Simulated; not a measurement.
# The stack of 2H-MoS2 under Ta2CS2 MXene, upper layer turned by 180° under a gate, part 2 of 4

Wanted: Fermi level and gate voltage of the stack of 2H-MoS2 under Ta2CS2 MXene, upper layer turned by 180° as it is charged.

Plane-wave DFT, LDA, built-in PAW.

So far. Step 2 (Relaxing the slab): The lattice constant a goes from 3.203 to 3.190 Å.

### Step 3. Gated layer, added electrons 0, start network

The slab is cut off from its images along the normal. A charged sheet stands for each gate, the layer takes the opposite charge, and a barrier ahead of the sheet keeps electrons from leaking to it. The uncharged case sets the zero; a dense mesh is needed because few carriers fill a small part of the zone.

The cell differs from the one that the last finished run ended in (c 55.779 → 53.882 Å).

The input, input.yaml:

```yaml
crystal:
  lattice:
    - [3.1901735401, 0.0, 0.0]
    - [-1.5950867701, 2.7627713282, 0.0]
    - [0.0, 0.0, 53.8821542769]
  atoms:
    - { symbol: S, position: [0.3333333333, 0.6666666667, 0.3934512323] }
    - { symbol: Mo, position: [0.0, 0.0, 0.4218144272] }
    - { symbol: S, position: [0.3333333333, 0.6666666667, 0.4502133393] }
    - { symbol: S, position: [0.0, 0.0, 0.5022002867] }
    - { symbol: Ta, position: [0.6666666667, 0.3333333333, 0.5324422294] }
    - { symbol: C, position: [0.3333333333, 0.6666666667, 0.5544013061] }
    - { symbol: Ta, position: [0.0, 0.0, 0.5762904112] }
    - { symbol: S, position: [0.6666666667, 0.3333333333, 0.6065487677] }
  periodic: [true, true, false]
  symmetry: { detect: true }
kpoints:
  mp_grid: { grid: [54, 54, 1] }
  band_path:
    path: [[0, 0, 0], [0.5, 0, 0], [0.33333333, 0.33333333, 0], [0, 0, 0]]
    npoints: 16
hamiltonian:
  xc: lda
scf:
  occupations: { method: fermi_dirac, width: 0.02585 }
  convergence: { dr2_threshold: 1.0e-10 }
output:
  forces: true
  eigenvalues: true
  dos: { projected: true, e_range: [-3, 3], de: 0.01 }
  write_potential: true
  write_density: true
  volumetric_format: npy
  elf: true
external_charges:
  - { charge: 0, barrier: 10, axis: 3, height: 35.182, sigma: 0.25 }
```

Started as:

```console
dft run input.yaml --threads 8 --pin off --max-ram 12288MiB --backend cpu --events-out ev --progress --plain --runs-dir out
```

Numbers of over 12 decimals in the logs are rounded to 6 here.

Log:

```text
[...]
Crystal: 8 atoms, lattice volume = 474.902 Å³
Basis set: ecut = 420 eV, 9361 PW (Γ)
Bands: 42, of which v1, the nominal top of the filled ones, is band 34 counted from 1 (33 counted from 0)
Symmetry: 6 space group operations
[...]
k-points: 271 of 2916 (time reversal used)
[...]
SCF iter   1: F=—  HF=-27937.118869 eV  |F-HF|=—  |Δ(HF+E_count)|=         —  Δρ=5.08e-3  dr2=4.83e-1  ethr=1.77e-3  ⟨swp⟩=16.1  Hψ=92853  notcnv=0  defer=9
[...]
SCF iter  12: F=-27937.070354 eV  HF=-27937.070354 eV  |F-HF|=3.64e-11  |Δ(HF+E_count)|=  2.40e-10  Δρ=8.40e-8  dr2=4.88e-11  ethr=1.00e-12  ⟨swp⟩=26.2  Hψ=118000  notcnv=0
SCF 1 converged in 12 iterations: F = -27937.070354 eV  dr2 = 4.88e-11
[...]
NSCF: frozen V_eff on 49 k-points
[...]
SCF converged after 12 iterations
Free energy (F): -27937.070354 eV
[...]
Internal energy: -27937.068103 eV  (E = F + TS)
E sigma→0 (E₀):  -27937.069229 eV
Entropy (-TS):   -0.002251 eV (-0.281 meV/atom)
Fermi energy:    -5.367209 eV
[...]
--- Forces (eV/Å), atoms and charges each counted from 1 ---
  atom   1  S      0.00000000    -0.00000000    -0.00214992
  atom   2  Mo    -0.00000000    -0.00000000    -0.00001804
  atom   3  S      0.00000000    -0.00000000    -0.00141709
  atom   4  S     -0.00000000     0.00000000    -0.01628353
  atom   5  Ta     0.00000000     0.00000000     0.02817694
  atom   6  C     -0.00000000    -0.00000000     0.00093277
  atom   7  Ta     0.00000000    -0.00000000    -0.03773738
  atom   8  S      0.00000000    -0.00000000    -0.05736147
  external charge   1     0.00000000     0.00000000     0.08953715
  max |Σ_I F_I| component, the external charges' with the atoms': 3.68e-3 eV/Å
--- Band table (eV; the first three rows and the last of 271) ---
  k-point 0: bands = [... 30 lower, -6.0609, -6.0609, -6.0283, -5.4444, -5.4444, -5.3689, -3.5216, -3.5216, ... 4 higher]
  k-point 1: bands = [... 30 lower, -6.1117, -6.1031, -6.0316, -5.5022, -5.4076, -5.2898, -3.5248, -3.5133, ... 4 higher]
  k-point 2: bands = [... 30 lower, -6.2465, -6.2057, -6.0421, -5.5712, -5.3212, -5.1733, -3.5354, -3.4874, ... 4 higher]
  k-point 270: bands = [... 30 lower, -8.6194, -8.2620, -6.2790, -4.6753, -4.4910, -4.4013, -4.3718, -3.1123, ... 4 higher]
```

Run time: 2.1 min. Hardware: 8 threads of Arm Neoverse V2, shared host; peak memory 3.7 GiB; 17 min of CPU time.

Numbers from this step:

```
energy at zero smearing                                                             : -27937.0692 eV
potential beyond the upper barrier and gate, less the barrier, from the Fermi level : 5.354 eV
```

Running mean over a fixed 2.7 Å (it still follows the layers) of the planar mean; beyond a gate it holds the 10 eV model barrier. The electron's electrostatic potential energy less the Fermi level by z:

| z (Å) | electron's electrostatic potential energy less the Fermi level (eV) |
| --- | --- |
| 4 | 5.38 |
| 6 | 5.38 |
| 8 | 5.38 |
| 10 | 5.38 |
| 12 | 5.38 |
| 14 | 5.38 |
| 16 | 5.38 |
| 18 | 5.36 |
| 20 | 1.05 |
| 22 | -11.2 |
| 24 | -8.03 |
| 26 | -1.16 |
| 28 | -10.8 |
| 30 | -13.5 |
| 32 | -9.91 |
| 34 | 2.62 |
| 36 | 13.3 |
| 38 | 15.4 |
| 40 | 15.4 |
| 42 | 15.4 |
| 44 | 15.4 |
| 46 | 15.4 |
| 48 | 15.4 |
| 50 | 15.4 |

The density of states has structure finer than the step of the table below, so its rows give means over 0.1 eV, whole bins alone (the curve runs from -3 to 1.92 eV). Peaks (eV: height): -2.80: 10.1, -2.46: 10.1, -2.13: 7.57, -1.69: 8.52, 1.33: 14.0, 1.68: 15.3, 1.84: 11.6.

The density of states by energy, zero at the Fermi level; means over each step:

energy (eV), density of states (states/eV a cell) and a bar:
```
     -2.9        6.1 ##################
     -2.8        7.1 ######################
     -2.7        6.9 #####################
     -2.6        7.8 ########################
     -2.5        8.9 ############################
     -2.4        7.5 #######################
     -2.3        6.3 ###################
     -2.2        6.0 ##################
     -2.1        4.7 #############
     -2.0        3.3 ########
     -1.9        2.4 #####
     -1.8        2.9 #######
     -1.7        6.0 ##################
     -1.6        5.6 #################
     -1.5        5.7 #################
     -1.4        4.8 ##############
     -1.3        3.7 ##########
     -1.2        3.0 ########
     -1.1        2.6 ######
     -1.0        2.3 #####
     -0.9        2.0 ####
     -0.8        1.9 ####
     -0.7        2.0 ####
     -0.6        1.6 ###
     -0.5        1.5 ##
     -0.4        0.9 
     -0.3        0.9 
     -0.2        0.9 
     -0.1        0.9 
      0.0        1.0 #
      0.1        1.3 ##
      0.2        1.7 ###
      0.3        1.6 ###
      0.4        1.4 ##
      0.5        1.4 ##
      0.6        1.3 ##
      0.7        1.4 ##
      0.8        1.6 ###
      0.9        1.7 ###
      1.0        1.8 ###
      1.1        1.9 ####
      1.2        4.3 ############
      1.3        7.5 #######################
      1.4        5.0 ##############
      1.5        3.4 #########
      1.6        6.6 ####################
      1.7        9.5 ##############################
      1.8        7.8 ########################
```

Projected DOS per atom over height of the atomic layer and energy from the Fermi level. Layers: S Mo S S Ta C Ta S from below.

Ten even steps from '_' (0.00 states/eV) to '@' (3.19 states/eV), each cell a mean:
```
::%%::__--..==__
--@@::__::__::__
..@@..__..__..__
__==..__..__..__
__..____..__..__
________..__..__
________..__..__
________..__..__
________________
________________
________________
________..__..__
__..____..__..__
__::____..__..__
..==....______..
::**..::______::
::==::________..
::__::..______..
--..::--::__..--
--..--==::__::**
--::--==..__..==
::--::--..__..--
```
Columns: height of the atomic layer (Å) from 21.2 to 32.7 (not evenly spaced); rows upwards: energy from the Fermi level (eV) from -2.98 to 1.92.

The electronic bands at the labelled points (eV, zero at the Fermi level):

| point | band 31 | band 32 | band 33 | band 34 | band 35 | band 36 | band 37 | band 38 |
| --- | --- | --- | --- | --- | --- | --- | --- | --- |
| Γ | -0.69 | -0.69 | -0.66 | -0.08 | -0.08 | 0.00 | 1.85 | 1.85 |
| halfway | -1.99 | -1.68 | -1.61 | -1.49 | 1.01 | 1.11 | 1.55 | 1.59 |
| M | -2.32 | -1.92 | -1.47 | -1.46 | 1.34 | 1.48 | 1.87 | 2.76 |
| halfway | -2.83 | -2.62 | -1.23 | -0.80 | 1.22 | 1.97 | 2.18 | 2.32 |
| K | -3.25 | -2.89 | -0.91 | 0.69 | 0.88 | 0.97 | 1.00 | 2.25 |
| halfway | -2.37 | -1.82 | -1.64 | -0.47 | -0.20 | 1.17 | 1.67 | 1.77 |
| Γ | -0.69 | -0.69 | -0.66 | -0.08 | -0.08 | 0.00 | 1.85 | 1.85 |

Force by atom:

| atom | x (eV/Å) | y (eV/Å) | z (eV/Å) | size |
| --- | --- | --- | --- | --- |
| S1 | 0.0000 | 0.0000 | -0.0021 | 0.0021 |
| Mo2 | 0.0000 | 0.0000 | 0.0000 | 0.0000 |
| S3 | 0.0000 | 0.0000 | -0.0014 | 0.0014 |
| S4 | 0.0000 | 0.0000 | -0.0163 | 0.0163 |
| Ta5 | 0.0000 | 0.0000 | 0.0282 | 0.0282 |
| C6 | 0.0000 | 0.0000 | 0.0009 | 0.0009 |
| Ta7 | 0.0000 | 0.0000 | -0.0377 | 0.0377 |
| S8 | 0.0000 | 0.0000 | -0.0574 | 0.0574 |

Electrostatic potential energy in the ca plane at fractional y = 1.000, with atoms of Mo and S and Ta within 0.2 Å of it. With pseudopotentials it is smooth inside the atoms' cores, unlike the true potential.

Ten even steps from '0' (-51 eV) to '9' (0 eV), each cell a mean:
```
99999999999999999999973000168999984121588888
99999999999999999999986211588999997535788888
99999999999999999998888777888899999888876678
99999999999999999997778888887789999999865567
99999999999999999998788888887889999998865578
99999999999999999999887545788899998767877788
99999999999999999999984000378999996212688888
99999999999999999999972000168999984131488998
```
Columns run along c (16.0 Å, from fractional 0.26 to 0.56 of the cell; values clipped at the 3rd and 97th percentile), rows up along a (3.2 Å). Atoms in or near the plane, at fractional coordinates: Mo at (0.42, 0.00), S at (0.50, 0.00).

Valence density in the ca plane at fractional y = 1.000, with atoms of Mo and S and Ta within 0.2 Å of it. It is the smooth field of the valence electrons, not physical close to the nuclei.

Ten steps, logarithmic in the rise over the least value, from '0' (0.0 e/Å³) to '9' (6.5 e/Å³), each cell a mean:
```
24799974321123565654322347899743210000000000
34578754332112456554333345777543321000000000
44444444443211234444444444444444432100000000
44433344443211122334555444333344432100000000
44433344443211123334554444333344432100000000
44456544432112345544333444565444321100000000
34689864321113566654333346888643211000000000
24799985321124563564322347989742210000000000
```
Columns run along c (16.0 Å, from fractional 0.39 to 0.69 of the cell), rows up along a (3.2 Å). Atoms in or near the plane, at fractional coordinates: Mo at (0.42, 0.00), S at (0.50, 0.00), Ta at (0.58, 0.00).

ELF in the ca plane at fractional y = 1.000, with atoms of Mo and S and Ta within 0.2 Å of it. It is the smooth field of the valence electrons, not physical close to the nuclei.

Ten even steps from '0' (0.00) to '9' (0.90), each cell a mean:
```
00012267675221003996258632222664751210000000
01345335753354201699897421342367523543200000
35777632224777620257774211256322247887631000
57888763236888850001221232257642368888752000
46888752225788740023442122257532257888742000
13566523432566410488986211244234325765420000
00123247874232102898688522332477742331000000
00012277476221004995038632222651661110000000
```
Columns run along c (16.0 Å, from fractional 0.37 to 0.67 of the cell), rows up along a (3.2 Å). Atoms in or near the plane, at fractional coordinates: Mo at (0.42, 0.00), S at (0.50, 0.00), Ta at (0.58, 0.00).

There is no gap.

### Step 4. Gated layer, added electrons 1×10¹³ per cm², start atoms

Changes to input.yaml since step 3:

```diff
@@ -16,7 +16,5 @@
   symmetry: { detect: true }
+total_charge: -0.008814
 kpoints:
   mp_grid: { grid: [54, 54, 1] }
-  band_path:
-    path: [[0, 0, 0], [0.5, 0, 0], [0.33333333, 0.33333333, 0], [0, 0, 0]]
-    npoints: 16
 hamiltonian:
@@ -29,3 +27,2 @@
   eigenvalues: true
-  dos: { projected: true, e_range: [-3, 3], de: 0.01 }
   write_potential: true
@@ -33,4 +30,4 @@
   volumetric_format: npy
-  elf: true
 external_charges:
   - { charge: 0, barrier: 10, axis: 3, height: 35.182, sigma: 0.25 }
+  - { charge: 0.008814, axis: 3, height: 36.682, sigma: 0.33 }
```

Log:

```text
[...]
Crystal: 8 atoms, lattice volume = 474.902 Å³
Basis set: ecut = 420 eV, 9361 PW (Γ)
Bands: 43, of which v1, the nominal top of the filled ones, is band 34 counted from 1 (33 counted from 0)
Symmetry: 6 space group operations
[...]
k-points: 271 of 2916 (time reversal used)
[...]
SCF iter   1: F=—  HF=-27941.699153 eV  |F-HF|=—  |Δ(HF+E_count)|=         —  Δρ=5.02e-2  dr2=5.10e1  ethr=3.10e-3  ⟨swp⟩=15.1  Hψ=92025  notcnv=0
[...]
SCF iter  19: F=-27937.115198 eV  HF=-27937.115198 eV  |F-HF|=2.36e-10  |Δ(HF+E_count)|=  1.67e-10  Δρ=7.63e-8  dr2=4.40e-11  ethr=1.00e-12  ⟨swp⟩=26.1  Hψ=134134  notcnv=0
SCF 1 converged in 19 iterations: F = -27937.115198 eV  dr2 = 4.40e-11
[...]
SCF converged after 19 iterations
Free energy (F): -27937.115198 eV
[...]
Internal energy: -27937.112920 eV  (E = F + TS)
E sigma→0 (E₀):  -27937.114059 eV
Entropy (-TS):   -0.002278 eV (-0.285 meV/atom)
Fermi energy:    -5.083223 eV
[...]
--- Forces (eV/Å), atoms and charges each counted from 1 ---
  atom   1  S      0.00000000    -0.00000000    -0.00216025
  atom   2  Mo     0.00000000    -0.00000000     0.00022816
  atom   3  S      0.00000000    -0.00000000    -0.00155711
  atom   4  S      0.00000000     0.00000000    -0.01643156
  atom   5  Ta     0.00000000     0.00000000     0.03698036
  atom   6  C      0.00000000    -0.00000000     0.00156608
  atom   7  Ta     0.00000000    -0.00000000    -0.05367478
  atom   8  S      0.00000000    -0.00000000    -0.05395552
  external charge   1     0.00000000     0.00000000     0.09347410
  external charge   2     0.00000000     0.00000000    -0.00079658
  max |Σ_I F_I| component, the external charges' with the atoms': 3.67e-3 eV/Å
--- Band table (eV; the first three rows and the last of 271) ---
  k-point 0: bands = [... 30 lower, -5.7826, -5.7826, -5.7516, -5.1702, -5.1702, -5.0906, -3.2434, -3.2434, ... 5 higher]
  k-point 1: bands = [... 30 lower, -5.8337, -5.8250, -5.7551, -5.2257, -5.1331, -5.0135, -3.2465, -3.2351, ... 5 higher]
  k-point 2: bands = [... 30 lower, -5.9691, -5.9280, -5.7657, -5.2934, -5.0463, -4.8977, -3.2569, -3.2092, ... 5 higher]
  k-point 270: bands = [... 30 lower, -8.3372, -7.9803, -5.9973, -4.3937, -4.2163, -4.1226, -4.0967, -2.8306, ... 5 higher]
```

The job ended after 2.6 min (8 threads; peak memory 3.8 GiB; 21 min of CPU time).

This step gave:

| Item | Value |
| --- | --- |
| energy at zero smearing | -27937.1141 eV |
| potential beyond the upper barrier and gate, less the barrier, from the Fermi level | 4.788 eV |

Force by atom:

| atom | x (eV/Å) | y (eV/Å) | z (eV/Å) | size |
| --- | --- | --- | --- | --- |
| S1 | 0.0000 | 0.0000 | -0.0022 | 0.0022 |
| Mo2 | 0.0000 | 0.0000 | 0.0002 | 0.0002 |
| S3 | 0.0000 | 0.0000 | -0.0016 | 0.0016 |
| S4 | 0.0000 | 0.0000 | -0.0164 | 0.0164 |
| Ta5 | 0.0000 | 0.0000 | 0.0370 | 0.0370 |
| C6 | 0.0000 | 0.0000 | 0.0016 | 0.0016 |
| Ta7 | 0.0000 | 0.0000 | -0.0537 | 0.0537 |
| S8 | 0.0000 | 0.0000 | -0.0540 | 0.0540 |

Against the uncharged case this takes +0.57 V.

### Step 5. Gated layer, added electrons -1×10¹³ per cm², start atoms

Changes to input.yaml since step 4:

```diff
@@ -16,3 +16,3 @@
   symmetry: { detect: true }
-total_charge: -0.008814
+total_charge: 0.008814
 kpoints:
@@ -32,2 +32,2 @@
   - { charge: 0, barrier: 10, axis: 3, height: 35.182, sigma: 0.25 }
-  - { charge: 0.008814, axis: 3, height: 36.682, sigma: 0.33 }
+  - { charge: -0.008814, axis: 3, height: 36.682, sigma: 0.33 }
```

Log:

```text
[...]
Crystal: 8 atoms, lattice volume = 474.902 Å³
Basis set: ecut = 420 eV, 9361 PW (Γ)
Bands: 42, of which v1, the nominal top of the filled ones, is band 34 counted from 1 (33 counted from 0)
Symmetry: 6 space group operations
[...]
k-points: 271 of 2916 (time reversal used)
[...]
--- Band table (eV; the first three rows and the last of 271) ---
  k-point 0: bands = [... 30 lower, -6.3401, -6.3401, -6.3059, -5.7194, -5.7194, -5.6481, -3.8006, -3.8006, ... 4 higher]
  k-point 1: bands = [... 30 lower, -6.3906, -6.3820, -6.3090, -5.7796, -5.6829, -5.5670, -3.8038, -3.7923, ... 4 higher]
  k-point 2: bands = [... 30 lower, -6.5247, -6.4842, -6.3194, -5.8498, -5.5968, -5.4496, -3.8148, -3.7672, ... 4 higher]
  k-point 270: bands = [... 30 lower, -8.9024, -8.5446, -6.5615, -4.9579, -4.7665, -4.6809, -4.6478, -3.3949, ... 4 higher]
[key lines of the parts left out:]
SCF converged after 19 iterations
Free energy (F): -27937.020814 eV
Fermi energy:    -5.652014 eV
```

Run time: 2.6 min. Hardware: 8 threads; peak memory 3.7 GiB.

Against the uncharged case this takes -0.57 V.

### Step 6. Gated layer, added electrons 3×10¹³ per cm², start atoms

Changes to input.yaml since step 5:

```diff
@@ -16,3 +16,3 @@
   symmetry: { detect: true }
-total_charge: 0.008814
+total_charge: -0.026441
 kpoints:
@@ -32,2 +32,2 @@
   - { charge: 0, barrier: 10, axis: 3, height: 35.182, sigma: 0.25 }
-  - { charge: -0.008814, axis: 3, height: 36.682, sigma: 0.33 }
+  - { charge: 0.026441, axis: 3, height: 36.682, sigma: 0.33 }
```

Log:

```text
[...]
Crystal: 8 atoms, lattice volume = 474.902 Å³
Basis set: ecut = 420 eV, 9361 PW (Γ)
Bands: 43, of which v1, the nominal top of the filled ones, is band 34 counted from 1 (33 counted from 0)
Symmetry: 6 space group operations
[...]
k-points: 271 of 2916 (time reversal used)
[...]
--- Band table (eV; the first three rows and the last of 271) ---
  k-point 0: bands = [... 30 lower, -5.2288, -5.2288, -5.2011, -4.6243, -4.6243, -4.5366, -2.6898, -2.6898, ... 5 higher]
  k-point 1: bands = [... 30 lower, -5.2804, -5.2716, -5.2047, -4.6754, -4.5868, -4.4633, -2.6928, -2.6815, ... 5 higher]
  k-point 2: bands = [... 30 lower, -5.4171, -5.3754, -5.2155, -4.7404, -4.4993, -4.3492, -2.7027, -2.6555, ... 5 higher]
  k-point 270: bands = [... 30 lower, -7.7758, -7.4199, -5.4370, -3.8334, -3.6699, -3.5678, -3.5491, -2.2701, ... 5 higher]
[key lines of the parts left out:]
SCF converged after 20 iterations
Free energy (F): -27937.190860 eV
Fermi energy:    -4.518256 eV
```

It took 2.7 min on 8 threads; peak memory 3.8 GiB.

Against the uncharged case this takes +1.69 V.

### Step 7. Gated layer, added electrons -3×10¹³ per cm², start atoms

Changes to input.yaml since step 6:

```diff
@@ -16,3 +16,3 @@
   symmetry: { detect: true }
-total_charge: -0.026441
+total_charge: 0.026441
 kpoints:
@@ -32,2 +32,2 @@
   - { charge: 0, barrier: 10, axis: 3, height: 35.182, sigma: 0.25 }
-  - { charge: 0.026441, axis: 3, height: 36.682, sigma: 0.33 }
+  - { charge: -0.026441, axis: 3, height: 36.682, sigma: 0.33 }
```

Log:

```text
[...]
Crystal: 8 atoms, lattice volume = 474.902 Å³
Basis set: ecut = 420 eV, 9361 PW (Γ)
Bands: 42, of which v1, the nominal top of the filled ones, is band 34 counted from 1 (33 counted from 0)
Symmetry: 6 space group operations
[...]
k-points: 271 of 2916 (time reversal used)
[...]
--- Band table (eV; the first three rows and the last of 271) ---
  k-point 0: bands = [... 30 lower, -6.9007, -6.9007, -6.8634, -6.2718, -6.2718, -6.2085, -4.3610, -4.3610, ... 4 higher]
  k-point 1: bands = [... 30 lower, -6.9508, -6.9422, -6.8663, -6.3365, -6.2357, -6.1234, -4.3645, -4.3527, ... 4 higher]
  k-point 2: bands = [... 30 lower, -7.0835, -7.0436, -6.8764, -6.4092, -6.1504, -6.0047, -4.3764, -4.3330, ... 4 higher]
  k-point 270: bands = [... 30 lower, -9.4709, -9.1124, -7.1293, -5.5256, -5.3201, -5.2424, -5.2021, -3.9627, ... 4 higher]
[key lines of the parts left out:]
SCF converged after 19 iterations
Free energy (F): -27936.907592 eV
Fermi energy:    -6.223789 eV
```

The job ended after 2.6 min (8 threads; peak memory 3.7 GiB).

Against the uncharged case this takes -1.71 V.

[end of part 2 of 4]

[Logs are printed without paths, hosts, clocks, repeated set-up lines and the standing remarks that a program may print on its own settings, such as how far it seeks lower states.]

[Hosts, paths, dates, database ids (printed as entryN), source tags and the programs' standing remarks are cut or masked in the printed files.]

[Maps of the electrostatic potential energy from the program leave out the sawtooth potential of an applied field or a dipole correction, so their vacuum need not be flat; planar profiles and work functions include it.]

[The density of states shown here was stored with 400 of the rows of the run's finer table, so its peaks can read low, often by over a quarter, or be missed, and its means over a window can be off by a tenth or more.]
